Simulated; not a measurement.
Records of electronic-structure calculations.

## Tc of LaAlB in the AlB2 type from its phonons

The structure is hexagonal, space group P-6m2 (No. 187). Conventional cell: a = 3.871 Å, b = 3.871 Å, c = 4.473 Å, α = 90.00°, β = 90.00°, γ = 120.00°. Nearest to La lie 6 Al at 3.16 Å and 6 B at 3.16 Å. B has 3 Al at 2.23 Å and 6 La at 3.16 Å nearest. Al has 3 B at 2.23 Å and 6 La at 3.16 Å nearest. Farther neighbours are not listed.

```xyz
3
Lattice="3.8711 0.0000 0.0000 -1.9355 3.3524 0.0000 0.0000 0.0000 4.4727" Properties=species:S:1:pos:R:3 pbc="T T T"
La    0.0000    0.0000    0.0000
B     0.0000    2.2350    2.2364
Al    1.9355    1.1175    2.2364
```

| Item | Value |
| --- | --- |
| method | DFT PBE, scalar-relativistic, plane waves, PAW; PAW set soft_1 |
| program | unnamed code |
| settings of one run | cutoff 420 eV, 9×9×6 k-mesh, Methfessel-Paxton occupations, smearing width 0.2 eV, 12×12×12 scattering mesh, 3×3×2 q-mesh, PAW set soft 1 |
| cost | 8 runs, 15 min in all on 4 threads of Arm Neoverse V2, shared host (the runs of this entry) |
| notes | The structure was built from a prototype and need not be the compound’s stable phase. The resistivity is not converged: the component that moves most changes by 34 % between the two finest meshes at 300 K. The structure is a hand-built model. By the run’s own test λ is not converged in the fine mesh: it moves by 2 % between the two finest, and by up to 33 % in the other runs. The run’s transport test calls it not converged in the mesh; ρ(300 K) moves by 34 % in the component that moves most. The compound is a prototype filled by a generator; whether it can be made, and whether it orders so, was not tested. μ* is a typed number, phonons are harmonic, and spin fluctuations are left out; at μ* = 0.13 McMillan’s formula turns 1 % in λ into about 1.2 % in Tc. |
| meshes | q 3×3×2, k 9×9×6, scattering 12×12×12 |
| coupling constant λ | 1.35 |
| log mean phonon energy ħω_log | 13.1 meV |
| Allen–Dynes Tc at μ* = 0.1 | 17.5 K |
| Allen–Dynes Tc at μ* = 0.13 | 15.5 K |
| anisotropic Eliashberg Tc at μ* = 0.1 | 16.2 K |
| anisotropic Eliashberg Tc at μ* = 0.13 | 14.1 K |

In the last run (PBE, q 3×3×2, k 9×9×6, scattering 12×12×12), with λ = 1.4 and ħω_log = 13.1 meV, Tc at μ* = 0.13 is 14 K by McMillan's formula, 16 K by Allen and Dynes's and 14 K by the anisotropic Eliashberg equations. Raising μ* from 0.10 to 0.16 lowers the Allen–Dynes value from 18 to 14 K.

[Logs are printed without paths, hosts, clocks, repeated set-up lines and the standing remarks that a program may print on its own settings, such as how far it seeks lower states.]

[Hosts, paths, dates, database ids (printed as entryN), source tags and the programs' standing remarks are cut or masked in the printed files.]
